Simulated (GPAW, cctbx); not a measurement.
# Bonding in Te2RuW2Se2S2 as X-rays see it

Question: by how much does bonding change the X-ray structure factors of Te2RuW2Se2S2, and what does a routine refinement make of it?

The start was made by putting kin elements into a known structure type; the compound need not exist, or be stable, in this form. All numbers below are calculated.

**1. Find the equilibrium geometry**

The density hangs on the geometry, so cell and atoms are relaxed first, with the symmetry held. The cutoff is set higher than for the density because stress converges slowly with plane waves.

Settings: GPAW 26.7.0, PBE, 570 eV, 5×5×1 k-points (along the axes of the calculation cell), Fermi–Dirac width 0.05 eV, BFGS to 0.03 eV/Å.

```text
cell
1.0
     3.314000000    0.000000000    0.000000000
    -1.657000000    2.870008188    0.000000000
     0.000000000    0.000000000   30.666000000
W Te Ru Se S
2 2 1 2 2
Direct
0.333333333 0.666666667 0.347300000
0.000000000 0.000000000 0.577600000
0.333333333 0.666666667 0.176800000
0.333333333 0.666666667 0.056200000
0.000000000 0.000000000 0.115500000
0.333333333 0.666666667 0.631100000
0.333333333 0.666666667 0.523700000
0.000000000 0.000000000 0.298800000
0.000000000 0.000000000 0.396000000
```

```console
$ OMP_NUM_THREADS=1 mpirun -n 4 gpaw python run.py > gpaw.log
```

```text
BFGS:    0      -57.821931        0.788319
BFGS:    1      -57.850605        0.513748
BFGS:    2      -57.875821        0.090486
BFGS:    3      -57.876164        0.080104
...
BFGS:   13      -57.884625        0.065420
BFGS:   14      -57.884965        0.045671
BFGS:   15      -57.885056        0.028806
cell  3.2836 3.2836 30.9503  90.00 90.00 120.00
volume 289.005 A^3, largest force 0.029 eV/A, largest stress 0.06 GPa
```

After 15 steps the volume has changed by -0.9 % and the energy by -0.063 eV; the largest stress left is 0.06 GPa. It took 5.4 min on 4 cores of Intel(R) Xeon(R) Platinum 8488C (Sapphire Rapids) (shared host), peak memory 1.6 GiB.

Relaxed structure: P3m1 (no. 156), a = 3.2836 Å, b = 3.2836 Å, c = 30.9503 Å, α = 90.00°, β = 90.00°, γ = 120.00°.

```csv
atom,mult.,x,y,z
W1,1,1/3,2/3,0.3477
W2,1,0,0,0.5777
Te1,1,1/3,2/3,0.1778
Te2,1,1/3,2/3,0.0533
Ru1,1,0,0,0.1156
Se1,1,1/3,2/3,0.6323
Se2,1,1/3,2/3,0.5231
S1,1,0,0,0.2979
S2,1,0,0,0.3975
```

**2. The all-electron density**

X-rays see the whole electron density, so the PAW density is rebuilt with its core regions. Subtracting spherical free atoms from the same code cancels the cores and leaves the deformation density Δρ, the part due to bonding.

Settings: PBE, 450 eV, 7×7×1 k-points (along the axes of the calculation cell), Fermi–Dirac width 0.05 eV; primitive cell of 9 atoms.

```console
$ OMP_NUM_THREADS=1 mpirun -n 4 gpaw python run.py > gpaw.log
```

```text
|iter:   1|       0s |  -58.755254 | +0.17 |       |
|iter:   2|       1s |  -58.686002 | -1.46 | -1.20 |
|iter:   3|       3s |  -59.191992 | -1.06 | -1.25 |
...
|iter:  22|      25s |  -57.921370c| -6.66 | -4.03c|
|iter:  23|      27s |  -57.921388c| -6.88 | -4.28c|
|iter:  24|      28s |  -57.921382c| -7.65c| -4.67c|
```

```text
grid (36, 36, 320)  electrons 396.000  moved by bonding 1.941 e
deformation density beyond 0.5 A of the nuclei: max 0.344, min -0.299 e/A^3
atom        x       y       z   Voronoi charge  moment
W 1    0.3333  0.6667  0.3477      0.207       0.00
W 2    0.0000  0.0000  0.5777      0.096       0.00
Te3    0.3333  0.6667  0.1778      0.056       0.00
Te4    0.3333  0.6667  0.0533      0.050       0.00
Ru5    0.0000  0.0000  0.1156     -0.100       0.00
Se6    0.3333  0.6667  0.6324     -0.050       0.00
Se7    0.3333  0.6667  0.5231     -0.048       0.00
S 8    0.0000  0.0000  0.2979     -0.113       0.00
S 9    0.0000  0.0000  0.3975     -0.099       0.00
mean inner potential of superposed free atoms 13.391 V
total magnetic moment 0.000 muB
```

Deformation density in a plane through the shortest contact of the W atom at the origin, in 0.01 e/Å³ (clipped at ±99); x from -1.6 to 4.0 Å, y from 2.4 down to -2.4 Å:

```text
 -8   2  13   8   .   .   .  -1  -1  -1  -1   0   0   0   0   0
 -4  -1   7   3  -5   .  -3  -3  -2  -1  -1  -1   0   0   0   0
 -5   0   3   5   9  12   6   0  -1  -2  -1  -1  -1   0   0   0
  0   2   1   2   8  11   5   1  -1  -1  -2  -1   0   0   0   0
  2   1  -2  -6  -5  -3  -5  -1   2   0  -3   0   3   1   0   0
  0  -2  -7   1   .  -4  -6   2  10   5  -5   .   8   3   0  -1
 -2  -5 -10  -4   .   .  -7   4  14   6   .   .  -3  -1  -1  -1
  0   0  -4  -3   .   2  -5   0   8   2  -6   .  -4  -3  -2  -1
  2   7   6  -4 -10  -6  -5   0   4   5   9  11   5   0  -1  -2
  2   7   6  -1  -6  -3   0   2   1   3   9  11   5   0  -1  -2
  1   1   1   0  -2   0   2   1  -3  -6  -4  -3  -4   0   2  -1
  0  -3  -2  -2  -1  -1   0  -3  -6   1   .  -4  -6   3   9   3
 -1  -2  -2  -2  -2  -1  -2  -6 -10   .   .   .  -6   6  14   4
```

Atoms in or within 0.15 Å of the plane: W (0.0, 0.0), W (2.2, -2.4), S (0.2, 2.4), S (2.4, 0.0) Å. Dots mark points within about 0.45 Å of a nucleus; large values next to them are atomic features.

S gains most (-0.11 e) and W loses most (+0.15 e), in averages over each element's sites; S is the most electronegative element, but the order of the others doesn't follow electronegativity. Such charges fall far short of formal ones, since overlapping free atoms already put density on their neighbours. Along the shortest contact from the W atom at the map's origin, W–S at 2.44 Å, Δρ is +0.11 e/Å³ at the midpoint and highest, +0.14, 1.46 Å from W (points within 0.5 Å of a nucleus left out): a bond charge, the mark of covalency, pulled towards S. At the midpoints of other shortest contacts it is +0.10 (W–Se, 2.54 Å), +0.07 (Te–Ru, 2.70 Å), -0.01 (S–S, 3.08 Å) and +0.02 (W–W, 3.28 Å) e/Å³. Point values carry grid noise of about 0.01 e/Å³. The run needed 24 iterations, 42 s.

**3. Structure factors**

The Fourier components of Δρ, added to those of the free atoms, give the static X-ray structure factors; the Mott–Bethe relation turns them into the Fourier components V of the potential that fast electrons feel.

```text
static structure factors of the conventional cell: F in electrons, V (Mott-Bethe) in volts
   h  k  l      d  |F| table  |F| free   |F| DFT   change   |V| free  |V| DFT  change %
   0  0  1 30.9503   137.109   137.145   137.161    0.016     4.782    4.544     -5.0
   0  0  2 15.4751   136.477   136.487   136.548    0.061     4.279    4.046     -5.4
   0  0  3 10.3168    32.674    32.664    32.676    0.012     0.861    0.845     -1.8
   0  0  4  7.7376   196.152   196.128   196.438    0.310     5.708    5.413     -5.2
   0  0  5  6.1901   119.374   119.335   119.533    0.199     2.940    2.818     -4.1
   0  0  6  5.1584    68.960    68.971    68.872   -0.099     1.710    1.754      2.5
   0  0  7  4.4215    83.441    83.480    83.362   -0.118     2.013    2.050      1.8
   0  0  8  3.8688    55.252    55.248    55.138   -0.111     1.225    1.243      1.4
   0  0  9  3.4389    29.973    29.937    29.818   -0.120     1.245    1.224     -1.7
   0  0 10  3.0950    59.303    59.314    59.090   -0.224     0.694    0.729      5.0
   1  0  0  2.8437   180.092   180.133   180.326    0.194     4.446    4.420     -0.6
   1  0 -1  2.8318    40.117    40.067    39.836   -0.230     0.849    0.850      0.1
   1  0  1  2.8318   111.447   111.446   111.455    0.009     2.281    2.277     -0.2
   0  0 11  2.8137    21.254    21.327    21.293   -0.035     0.143    0.146      2.3
```

The largest X-ray change is +0.31 e on 004, 0.2 % of |F|. For electrons V goes as (Z − F)/g², so a change of F counts against Z − F, which is small at low angle and wherever the atoms' terms cancel: |V| of 002 moves by -5.4 % (4.28 to 4.05 V) against 0.0 % in |F|. The last three rows still change by up to 0.23 e; the table stops while the angles are still low. The tabulated Hartree–Fock atoms differ from the free DFT atoms by up to 0.07 e, so the choice of reference atom matters too.

**4. Refining ordinary atoms against data with bonding**

Routine crystallography fits spherical atoms. To see the bias, intensities are simulated from tabulated atoms plus the DFT change ΔF, so that bonding alone can misfit (9770 reflections of the full sphere, merged to the counts below, to 0.5 Å, 1 % proportional noise plus counting noise, assumed isotropic U as listed, Δρ smeared by the mean U) and refined with cctbx over different ranges.

```csv
range,data,R1,GooF,U W1 (true 0.0066),U W2 (true 0.0066),U Te1 (true 0.0076),U Te2 (true 0.0076),largest shift (Å),"Δρ max, min (e/Å³)"
all data,2219,0.0058,0.98,0.0066,0.0066,0.0076,0.0076,0.0006,"0.39, -0.42"
"low resolution, d > 0.84",555,0.0049,1.05,0.0067,0.0066,0.0076,0.0076,0.0022,"0.24, -0.19"
"high order, d < 0.75",1461,0.0067,0.94,0.0066,0.0066,0.0076,0.0076,0.0003,"0.27, -0.40"
"occupancies free, d > 0.7",902,0.0051,1.04,0.0066,0.0066,0.0076,0.0076,0.0009,"0.23, -0.28"
```

With all data GooF is 0.98, so at this noise the bonding hardly shows; the top residual peak lies 1.91 Å from Te and 1.91 Å from Te. No U is off by more than 3 s.u. at low resolution. With W1 held at 1 and the scale free, the other occupancies refine to W2 1.000(0.001), Te1 1.000(0.002), Te2 1.000(0.002) and Ru1 1.000(0.002), within three s.u. of full.

**5. Answer**

Bonding moves 1.94 e in the primitive cell of Te2RuW2Se2S2 and changes the structure factors of the conventional cell in the table above by at most 0.31 e (004, 0.2 %), and among reflections above 2 % of the strongest by up to 0.6 % (1 0 -1). The shortest bond, W–S, has Δρ = +0.11 e/Å³ at its midpoint, a covalent bond charge. With all data GooF is 0.98, so at this noise the bonding hardly shows. Limits: static density, frozen cores, no spin–orbit coupling.

[Outputs are excerpts: Python notices, other lines and further rows are left out; steps that failed or that the build refused (PBEsol, TPSS) are not shown.]

[Logs are printed without paths, hosts, clocks, repeated set-up lines and the standing remarks that a program may print on its own settings, such as how far it seeks lower states.]
